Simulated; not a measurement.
**TePb (Fm-3m): thermal expansion from first principles**

Aim: the lattice, expansion, heat capacity and bulk modulus of TePb as it warms.

Main program and level: unnamed code; DFT RPBE, scalar-relativistic, plane waves, PAW.

## Step 1: The starting structure

It takes space group Fm-3m (No. 225, cubic). Conventional cell: a = 6.462 Å, b = 6.462 Å, c = 6.462 Å, α = 90.00°, β = 90.00°, γ = 90.00°. Nearest to Te lie 6 Pb at 3.23 Å. Pb has 6 Te at 3.23 Å nearest. Farther neighbours and most contacts between anions are not listed.

## Step 2: Probe on a coarse mesh

A cheap single point shows whether the cell is a metal or an insulator and how far it is from rest; that sets the k-mesh and the occupations of what follows.

input.yaml reads:

```yaml
crystal:
  lattice:
    - [0.0, 3.231, 3.231]
    - [3.231, 0.0, 3.231]
    - [3.231, 3.231, 0.0]
  atoms:
    - { symbol: Te, position: [0.5, 0.5, 0.5] }
    - { symbol: Pb, position: [0.0, 0.0, 0.0] }
kpoints:
  mp_grid: { grid: [6, 6, 6] }
hamiltonian:
  xc: rpbe
scf:
  occupations: { method: gaussian, width: 0.1 }
  lower_state_search: "off"
output:
  forces: true
  stress: true
  eigenvalues: true
```

Command:

```
dft run input.yaml --threads 8 --pin off --max-ram 16384MiB --backend cpu --events-out ev --progress --plain --runs-dir out
```

Numbers of over 12 decimals in the logs are rounded to 6 here.

What it wrote:

```text
Engine: dft, aarch64-unknown-linux-gnu
Pseudopotentials: kind: paw
Pseudopotential: Te, paw, valence charge 16, recommended cutoff 420 eV (normal), Te.paw
Pseudopotential: Pb, paw, valence charge 14, recommended cutoff 420 eV (normal), Pb.paw
Functional definition: RPBE
  parameter kappa = 0.804
  parameter beta = 0.066725
  exchange = rpbe_x(kappa = kappa, mu = beta*pi^2/3)
  correlation = pbe_c(beta = beta)
Crystal: 2 atoms, lattice volume = 67.459 Å³
Basis set: ecut = 420 eV, 1363 PW (Γ), exchange–correlation on 64×64×64 points (8 copies of the dense FFT grid, shifted against one another)
Bands: 19, of which v1, the nominal top of the filled ones, is band 15 counted from 1 (14 counted from 0)
Symmetry: 48 space group operations
Space group: Fm-3m (ITA 225), of the structure as read, at distance tolerance 4.1e-5 Å
k-points: 16 of 216
Non-local potential: Te, projectors of the file, l = 0: 2, l = 1: 2, l = 2: 2, l = 3: 2
Non-local potential: Pb, projectors of the file, l = 0: 2, l = 1: 2, l = 2: 2, l = 3: 2
PAW form: soft (Blöchl's): semilocal exchange-correlation on the pseudo side does not see the compensation charge
PAW frozen core: Te, regenerated for the run's functional, and the local potential with it (the file was generated under x = pbe(κ = 0.804, μ = 0.219515), c = pbe(β = 0.066725))
PAW frozen core: Pb, regenerated for the run's functional, and the local potential with it (the file was generated under x = pbe(κ = 0.804, μ = 0.219515), c = pbe(β = 0.066725))
PAW one-centre angular grid: Te, 590 points (default); XC on 64 Gauss nodes
PAW one-centre angular grid: Pb, 590 points (default); XC on 64 Gauss nodes
Initial density: superposition of atomic densities (neutral atoms: chi_scale 0, normalization atom), corrected by the library's trained network
Initial wavefunctions: pseudopotential atomic-orbital guess
Functional: x = rpbe, c = pbe(β = 0.066725)
SCF iter   1: F=—  HF=-18911.288096 eV  |F-HF|=—  |Δ(HF+E_count)|=         —  Δρ=1.92e-3  dr2=2.07e-3  ethr=1.77e-3  ⟨swp⟩=6.4  Hψ=1559  notcnv=0
preconditioner: auto → none  [insulator: Δε(μ)=0.796 eV  Ē_g=14.817 eV  σ=0.100 eV  W_gap=1.00  n_scr=14 (ndim 8)  ℏωp=20.2 eV  f_vac=0.014  D(μ)=0.00/eV (n_scr^D=0)  ε∞_Penn≈2.9]
SCF iter   2: F=—  HF=-18911.285900 eV  |F-HF|=—  |Δ(HF+E_count)|=   2.20e-3  Δρ=6.12e-4  dr2=1.46e-4  ethr=6.89e-6  ⟨swp⟩=2.2  Hψ=684  notcnv=0
SCF iter   3: F=—  HF=-18911.285993 eV  |F-HF|=—  |Δ(HF+E_count)|=   9.28e-5  Δρ=3.20e-4  dr2=3.71e-5  ethr=4.87e-7  ⟨swp⟩=3.0  Hψ=553  notcnv=0
SCF iter   4: F=—  HF=-18911.286045 eV  |F-HF|=—  |Δ(HF+E_count)|=   5.21e-5  Δρ=4.72e-5  dr2=3.81e-6  ethr=1.24e-7  ⟨swp⟩=2.0  Hψ=384  notcnv=0
SCF iter   5: F=—  HF=-18911.286044 eV  |F-HF|=—  |Δ(HF+E_count)|=   1.22e-6  Δρ=1.52e-5  dr2=1.86e-7  ethr=1.27e-8  ⟨swp⟩=2.1  Hψ=436  notcnv=0
SCF iter   6: F=-18911.286044 eV  HF=-18911.286044 eV  |F-HF|=1.83e-8  |Δ(HF+E_count)|=   1.67e-7  Δρ=4.51e-6  dr2=2.19e-8  ethr=3.33e-10  ⟨swp⟩=6.8  Hψ=1512  notcnv=0
SCF 1 converged in 6 iterations: F = -18911.286044 eV  dr2 = 2.19e-8
  greatest PAW one-centre occupation: 0.997 electrons in one spin orbital (limit 2), on the Te atom at site 0 (counted from 0), in its partial waves of l = 2
SCF converged after 6 iterations
Free energy (F): -18911.286044 eV
Harris-Foulkes:  -18911.286044 eV  (|F-HF|=1.83e-8)
Internal energy: -18911.286044 eV  (E = F + TS)
E sigma→0 (E₀):  -18911.286044 eV
Fermi energy:    9.227219 eV
--- Per-component energies (eV) ---
  E_band       = -313.655200
  E_kinetic    = 468.083952
  E_local      = -2384.844020  (includes V_loc(G=0)·N_el)
  E_nonlocal   = 38.650977
  E_hartree    = 1256.283030
  E_xc         = -346.113108
  E_vxc        = -236.699957  (∫ρ·V_xc dr)
  E_paw        = -15090.466663  (= ΣΔE_a)
  E_vpaw       = -711.418105  (= ΣTr[D̂ρ^β])
  E_aug_tail   = -0.000140  (compensation charges beyond the density's cutoff)
  E_ewald      = -2852.919164
  E_core_change = 0.039091  (= ΣΔE_core)
  E_smearing   = -0.000000  (= −TS)
  E_closure    = 0.000000  (closes the sum)
  Σ components = -18911.286044   (vs F -18911.286044, Δ=0.00e0)
--- Forces (eV/Å), atoms counted from 1 ---
  atom   1  Te     0.00000000    -0.00000000     0.00000000
  atom   2  Pb    -0.00000000     0.00000000    -0.00000000
  max |Σ_I F_I| component: 2.79e-29 eV/Å
--- Stress (GPa, compression-positive) ---
        3.671586       0.000000      -0.000000
        0.000000       3.671586      -0.000000
       -0.000000      -0.000000       3.671586
  P = ⅓ Tr σ = 3.6716 GPa (36.716 kbar)
--- Band table (eV; the first three rows and the last of 16) ---
  k-point 0: bands = [... 11 lower, 3.2697, 7.4611, 7.4611, 7.4611, 12.9363, 12.9363, 12.9363, 14.6586]
  k-point 1: bands = [... 11 lower, 2.5322, 7.5325, 7.5325, 7.8630, 11.7703, 11.9928, 11.9928, 14.5484]
  k-point 2: bands = [... 11 lower, 1.1277, 7.7439, 7.7439, 8.4541, 10.3398, 10.7014, 10.7014, 15.5086]
  k-point 15: bands = [... 11 lower, 1.0304, 4.6701, 5.4827, 7.5622, 11.6506, 13.1989, 14.8536, 14.9000]
```

Elapsed: 0.41 s, on 8 threads of Arm Neoverse V2, shared host; peak memory 0.38 GiB; 1.6 s of CPU time.

This step gave:

```
pressure          : 3.672 GPa
gap on the k-mesh : 0.7943 eV
volume per atom   : 33.73 Å³/atom
```

The start is under 3.7 GPa at this level and looks like an insulator or semiconductor on this mesh.

## Step 3: Finding the static equilibrium

The vibrations must be taken about the equilibrium of this functional, not about the starting cell, so the structure is relaxed.

input.yaml, the sections that differ from step 2:

```yaml
kpoints:
  mp_grid: { grid: [8, 8, 8] }
scf:
  occupations: { method: gaussian, width: 0.02 }
  lower_state_search: "off"
output:
  forces: true
  stress: true
  eigenvalues: true
  write_density: true
  write_potential: true
  elf: true
  volumetric_format: npy
relax:
  adjacent_minimum: "off"
  f_tol: 0.005
  max_steps: 80
  cell: { stress_tol: 0.05 }
# crystal, hamiltonian: as in step 2
```

What it wrote:

```text
[...]
Crystal: 2 atoms, lattice volume = 67.459 Å³
Basis set: ecut = 420 eV, 1363 PW (Γ), exchange–correlation on 64×64×64 points (8 copies of the dense FFT grid, shifted against one another)
Bands: 19, of which v1, the nominal top of the filled ones, is band 15 counted from 1 (14 counted from 0)
Symmetry: 48 space group operations
[...]
k-points: 29 of 512
[...]
SCF iter   1: F=—  HF=-18911.287539 eV  |F-HF|=—  |Δ(HF+E_count)|=         —  Δρ=1.93e-3  dr2=2.08e-3  ethr=1.77e-3  ⟨swp⟩=6.8  Hψ=2930  notcnv=0
[...]
SCF iter   6: F=-18911.285359 eV  HF=-18911.285359 eV  |F-HF|=1.25e-8  |Δ(HF+E_count)|=   1.49e-7  Δρ=3.94e-6  dr2=1.73e-8  ethr=3.33e-10  ⟨swp⟩=10.4  Hψ=4334  notcnv=0
SCF 1 converged in 6 iterations: F = -18911.285359 eV  dr2 = 1.73e-8
[...]
relax step   1: F+E_penalty+E_count = -18911.28535899 eV  Δ(F+E_penalty+E_count) = +0.000e0 eV  max|allowed force component| = 1.558e-29 eV/Å  Δτ_max = 0.0000 Å  P = +3.663 GPa  Ω = 67.459 Å³  (6 SCF iters, dr2 threshold 1.00e-7 eV, accepted)
Crystal: 2 atoms, lattice volume = 75.119 Å³
Basis set: ecut = 420 eV, 1459 PW (Γ), exchange–correlation on 64×64×64 points (8 copies of the dense FFT grid, shifted against one another)
[...]
iter 1 solved again at ethr=9.88e-6 eV; its pass at ethr=3.10e-3 eV (dr2=2.96e-3 eV) is discarded
[...]
SCF iter   5: F=-18911.347298 eV  HF=-18911.347298 eV  |F-HF|=1.54e-7  |Δ(HF+E_count)|=   5.04e-6  Δρ=1.22e-5  dr2=1.09e-7  ethr=6.67e-10  ⟨swp⟩=9.1  Hψ=4475  notcnv=0
SCF 2 converged in 5 iterations: F = -18911.347298 eV  dr2 = 1.09e-7
relax step   2: F+E_penalty+E_count = -18911.34729845 eV  Δ(F+E_penalty+E_count) = -6.194e-2 eV  max|allowed force component| = 1.252e-29 eV/Å  Δτ_max = 0.0000 Å  P = -0.620 GPa  Ω = 75.119 Å³  energy of the carried Pulay correction = -9.564e-4 eV  (5 SCF iters, dr2 threshold 2.00e-7 eV, accepted)
Crystal: 2 atoms, lattice volume = 73.905 Å³
[...]
SCF iter   4: F=-18911.350179 eV  HF=-18911.350179 eV  |F-HF|=5.82e-8  |Δ(HF+E_count)|=   1.68e-6  Δρ=7.86e-6  dr2=4.82e-8  ethr=6.67e-10  ⟨swp⟩=8.5  Hψ=4201  notcnv=0
SCF 3 converged in 4 iterations: F = -18911.350179 eV  dr2 = 4.82e-8
relax step   3: F+E_penalty+E_count = -18911.35017868 eV  Δ(F+E_penalty+E_count) = -2.880e-3 eV  max|allowed force component| = 8.677e-30 eV/Å  Δτ_max = 0.0000 Å  P = -0.094 GPa  Ω = 73.905 Å³  energy of the carried Pulay correction = -8.117e-4 eV  (4 SCF iters, dr2 threshold 2.00e-7 eV, accepted)
[...]
relax step   4: F+E_penalty+E_count = -18911.35026575 eV  Δ(F+E_penalty+E_count) = -8.707e-5 eV  max|allowed force component| = 1.734e-29 eV/Å  Δτ_max = 0.0000 Å  P = +0.003 GPa  Ω = 73.692 Å³  energy of the carried Pulay correction = -7.860e-4 eV  (4 SCF iters, dr2 threshold 2.22e-8 eV, accepted)
[...]
SCF iter   6: F=-18911.351004 eV  HF=-18911.351004 eV  |F-HF|=3.27e-11  |Δ(HF+E_count)|=   1.04e-8  Δρ=8.97e-8  dr2=6.00e-12  ethr=1.00e-12  ⟨swp⟩=5.8  Hψ=3068  notcnv=0
SCF 5 converged in 6 iterations: F = -18911.351004 eV  dr2 = 6.00e-12
relax step   5: F+E_penalty+E_count = -18911.35100367 eV  Δ(F+E_penalty+E_count) = -7.379e-4 eV  max|allowed force component| = 1.535e-29 eV/Å  Δτ_max = 0.0000 Å  P = -0.001 GPa  Ω = 73.692 Å³  stress off target by 7.05e-4 GPa  SCF on the basis re-selected at this cell (its energy is not comparable with the rows above)  (6 SCF iters)
basis re-selected at this cell: Δ(F+E_penalty+E_count) = -7.379e-4 eV, ΔP = -0.003 GPa vs the last step (what re-selecting the basis moved, of the pressure what is left beyond the Pulay correction that the steps carried, after the strain that the cell walked since its last selection, with what the two solves' SCF thresholds leave and, on support functions, any second-order correction that the steps lacked; it is no m [...]
SCF converged after 6 iterations
Free energy (F): -18911.351004 eV
[...]
Internal energy: -18911.351004 eV  (E = F + TS)
E sigma→0 (E₀):  -18911.351004 eV
Fermi energy:    7.957781 eV
[...]
--- Stress (GPa, compression-positive) ---
       -0.000705      -0.000000       0.000000
       -0.000000      -0.000705      -0.000000
        0.000000      -0.000000      -0.000705
  P = ⅓ Tr σ = -0.0007 GPa (-0.007 kbar)
--- Band table (eV; the first three rows and the last of 29) ---
  k-point 0: bands = [... 11 lower, 1.7077, 6.4405, 6.4405, 6.4405, 11.4826, 11.4826, 11.4826, 13.5159]
  k-point 1: bands = [... 11 lower, 1.3819, 6.4763, 6.4763, 6.6052, 10.7879, 10.9638, 10.9638, 13.3979]
  k-point 2: bands = [... 11 lower, 0.6114, 6.5861, 6.5861, 6.9425, 9.6978, 10.0415, 10.0415, 13.6795]
  k-point 28: bands = [... 11 lower, -0.1917, 4.3010, 4.3010, 7.2411, 9.2749, 12.6764, 12.6764, 14.2231]
--- Relaxed structure (4 steps of the walk, 4 accepted, 1 SCFs on fresh bases) ---
  F+E_penalty+E_count = -18911.35100367 eV   max|allowed force component| = 1.535e-29 eV/Å   (the final SCF, on the basis selected at the relaxed cell)
  cell:  # Å, volume = 73.6918 Å³
    - [0, 3.327589, 3.327589]
    - [3.327589, 0, 3.327589]
    - [3.327589, 3.327589, 0]
  atoms:
    - { symbol: Te, position: [0.5, 0.5, 0.5] }
    - { symbol: Pb, position: [0, 0, 0] }
```

Wall time 2.1 s (8 threads); peak memory 0.44 GiB; 12 s of CPU time.

Relaxation path:

```
step  energy less that of the first step (eV)  largest force component (eV/Å)  pressure (GPa)  volume (Å³)
   1                                   0.0000                          0.0000            3.66        67.46
   2                                  -0.0619                          0.0000           -0.62        75.12
   3                                  -0.0648                          0.0000           -0.09        73.91
   4                                  -0.0649                          0.0000            0.00        73.69
  5*                                  -0.0656                          0.0000            0.00        73.69
```

Relaxation steps marked * repeat the geometry before them on a plane-wave basis chosen anew for their cell, so energy and pressure can jump there.

The run keeps the 48 symmetry operations that it works with, so distortions that break them were not tested.

```csv
"conventional cell, symmetrised",before,after,change
a (Å),6.462,6.655,+3.0 %
b (Å),6.462,6.655,+3.0 %
c (Å),6.462,6.655,+3.0 %
volume (Å³/atom),33.73,36.85,+9.2 %
```

The relaxed structure:

```xyz
2
Lattice="0.0000 3.3276 3.3276 3.3276 0.0000 3.3276 3.3276 3.3276 0.0000" Properties=species:S:1:pos:R:3 pbc="T T T"
Te    3.3276    3.3276    3.3276
Pb    0.0000    0.0000    0.0000
```

This step gave:

```
pressure          : -7.05e-4 GPa
gap on the k-mesh : 0.9655 eV
volume per atom   : 36.85 Å³/atom
```

ELF in the ac plane of the conventional cell at fractional y = 0.000, with atoms of Te and Pb within 0.2 Å of it. It is the smooth field of the valence electrons, not physical close to the nuclei.

Ten even steps from '_' (0.01) to '@' (0.65), each cell a mean:
```
__::**++==##@@**::____==%%@@++==++==__
--++**==--##@@%%++====##@@@@==--++**==
**++==--::++@@@@%%%%%%@@@@##--::==++++
==----....::**%%@@@@@@@@##==....::--==
++++==::....::==++++++==--..__..--==++
@@@@%%++::....----====--::....==##@@@@
%%%%@@@@++::--==++**++++--::--##@@@@%%
==**%%@@**--==**++====**++--==@@@@##==
__::##@@##==++**::__..==++==++@@%%==__
....**@@##==++++..____==**==++@@%%==__
..==##@@##--==**--..::++++--++@@%%++::
**##@@@@**::--++**++****==--==%%@@%%**
@@@@@@##--..::--==++++==--..::**@@@@@@
%%##**--..__..::--====--::....::++####
==--::..__..--**######**++::....::--==
++==--::..--##@@@@@@@@@@@@++::..--==++
++**++--::**@@@@##**##%%@@%%==--==****
..==**==--##@@##==..::**%%@@++--++++::
__..++++==%%@@**....__==%%@@++==**--__
```
Columns run along a (6.7 Å), rows up along c (6.7 Å), edges of the conventional cell, whose origin can differ from the input's. Atoms in or near the plane, at fractional coordinates: Te at (0.50, 0.00), Te at (0.00, 0.50), Pb at (0.00, 0.00), Pb at (0.50, 0.50).

Valence density in the ac plane of the conventional cell at fractional y = 0.000, with atoms of Te and Pb within 0.2 Å of it. It is the smooth field of the valence electrons, not physical close to the nuclei.

Ten steps, logarithmic in the rise over the least value, from '_' (0 e/Å³) to '@' (15 e/Å³), each cell a mean:
```
%%##==::....::==%%@@@@**--::....--**%%
**++--..__..::--++##**==::..__..::==**
----..______..::------::..______..::--
....__________....::::..__________....
....____________......______________..
::....__________........__________..::
----::..______..------::..______..::--
**++--::..__..--++****==::..__..::==**
@@##==::....::==##%%##**--....::--**@@
@@%%++::....::++##%%%%**--....::--##@@
%%**==::....::==**####++--......--++%%
++==::..____..::==++==--..____..::--==
::::..________..::::::..________..::::
....____________......____________....
....____________........____________..
::::..________..::::::::..________..::
++==::..____..::==++==--::..____..--==
##**==::....::==**%%##++--......--++##
%%##++::....::++%%@@@@**--::....--**%%
```
Columns run along a (6.7 Å), rows up along c (6.7 Å), edges of the conventional cell, whose origin can differ from the input's. Atoms in or near the plane, at fractional coordinates: Te at (0.50, 0.00), Te at (0.00, 0.50), Pb at (0.00, 0.00), Pb at (0.50, 0.50).

Electrostatic potential energy in the ac plane of the conventional cell at fractional y = 0.000, with atoms of Te and Pb within 0.2 Å of it. With pseudopotentials it is smooth inside the atoms' cores, unlike the true potential.

Ten even steps from '0' (-33 eV) to '9' (34 eV), each cell a mean:
```
1014665389953565301
0035665346534665410
2356666543345666543
5566666655566666655
6666666666666666666
5666666655566666665
3456666532345666543
6435665300014666435
9735664101103565359
9834664002102565369
8635665100003565448
3346665410135666533
4566666554456666655
6666666666666666666
6666666666666666666
4556666654556666654
0145666433335666531
0015665368744665300
2004664389963565201
```
Columns run along a (6.7 Å; values clipped at the 3rd and 97th percentile), rows up along c (6.7 Å), edges of the conventional cell, whose origin can differ from the input's. Atoms in or near the plane, at fractional coordinates: Te at (0.50, 0.00), Te at (0.00, 0.50), Pb at (0.00, 0.00), Pb at (0.50, 0.50).

The relaxation ends with a pressure of 0.00 GPa.

## Step 4: A second relaxation

The relaxation is run once more from where the first one ended, as the script does after a large change of volume or of the gap, with mesh and occupations reviewed.

input.yaml, the sections that differ from step 3:

```yaml
crystal:
  lattice:
    - [0.0, 3.3275888509, 3.3275888509]
    - [3.3275888509, 0.0, 3.3275888509]
    - [3.3275888509, 3.3275888509, 0.0]
  atoms:
    - { symbol: Te, position: [0.5, 0.5, 0.5] }
    - { symbol: Pb, position: [0.0, 0.0, 0.0] }
output:
  forces: true
  stress: true
  eigenvalues: true
# kpoints, hamiltonian, scf, relax: as in step 3
```

What it wrote:

```text
[...]
Crystal: 2 atoms, lattice volume = 73.692 Å³
Basis set: ecut = 420 eV, 1459 PW (Γ), exchange–correlation on 64×64×64 points (8 copies of the dense FFT grid, shifted against one another)
Bands: 19, of which v1, the nominal top of the filled ones, is band 15 counted from 1 (14 counted from 0)
Symmetry: 48 space group operations
[...]
k-points: 29 of 512
[...]
k-point 28: bands = [... 11 lower, -0.1917, 4.3010, 4.3010, 7.2411, 9.2749, 12.6764, 12.6764, 14.2231]
--- Relaxed structure (1 steps of the walk, 1 accepted, 1 SCFs on fresh bases) ---
[...]
cell:  # Å, volume = 73.6918 Å³
    - [0.0, 3.3275888509, 3.3275888509]
    - [3.3275888509, 0.0, 3.3275888509]
    - [3.3275888509, 3.3275888509, 0.0]
  atoms:
    - { symbol: Te, position: [0.5, 0.5, 0.5] }
    - { symbol: Pb, position: [0.0, 0.0, 0.0] }
[key lines of the parts left out:]
SCF converged after 5 iterations
Free energy (F): -18911.351004 eV
Fermi energy:    7.957775 eV
P = ⅓ Tr σ = -0.0007 GPa (-0.007 kbar)
```

Run time: 1 s. Hardware: 8 threads; peak memory 0.43 GiB.

Little changed from the start: no atom moved by 0.005 Å and no cell edge by 0.1 %.

This step gave:

* pressure: -6.98e-4 GPa

## Step 5: Tight relaxation

The relaxation is repeated with tighter thresholds on force and stress, since phonons are sensitive to what is left; a change of mesh or smearing in the input moves the cell too.

input.yaml, the sections that differ from step 4:

```yaml
scf:
  occupations: { method: fixed }
  lower_state_search: "off"
relax:
  adjacent_minimum: "off"
  f_tol: 0.001
  max_steps: 60
  cell: { stress_tol: 0.01 }
# crystal, kpoints, hamiltonian, output: as in step 4
```

What it wrote:

```text
[...]
Crystal: 2 atoms, lattice volume = 73.692 Å³
Basis set: ecut = 420 eV, 1459 PW (Γ), exchange–correlation on 64×64×64 points (8 copies of the dense FFT grid, shifted against one another)
Bands: 19, of which v1, the nominal top of the filled ones, is band 15 counted from 1 (14 counted from 0)
Symmetry: 48 space group operations
[...]
k-points: 29 of 512
[...]
k-point 28: bands = [... 11 lower, -0.1917, 4.3010, 4.3010, 7.2411, 9.2749, 12.6764, 12.6764, 14.2231]
--- Relaxed structure (1 steps of the walk, 1 accepted, 1 SCFs on fresh bases) ---
[...]
cell:  # Å, volume = 73.6918 Å³
    - [0.0, 3.3275888509, 3.3275888509]
    - [3.3275888509, 0.0, 3.3275888509]
    - [3.3275888509, 3.3275888509, 0.0]
  atoms:
    - { symbol: Te, position: [0.5, 0.5, 0.5] }
    - { symbol: Pb, position: [0.0, 0.0, 0.0] }
[key lines of the parts left out:]
SCF converged after 6 iterations
Free energy (F): -18911.351004 eV
Fermi energy:    7.475031 eV
P = ⅓ Tr σ = -0.0007 GPa (-0.007 kbar)
```

Elapsed: 1 s, on 8 threads; peak memory 0.42 GiB; 5.6 s of CPU time.

Little changed from the start: no atom moved by 0.005 Å and no cell edge by 0.1 %.

This step gave:

```yaml
pressure: -7.01e-4 GPa
```

The residual pressure is -7.0e-4 GPa, small enough for phonons.

(Part 1 of 2 ends here.)

[Logs are printed without paths, hosts, clocks, repeated set-up lines and the standing remarks that a program may print on its own settings, such as how far it seeks lower states.]

[Hosts, paths, dates, database ids (printed as entryN), source tags and the programs' standing remarks are cut or masked in the printed files.]

[A step with changed settings may run another functional than the one named; its input shows which.]
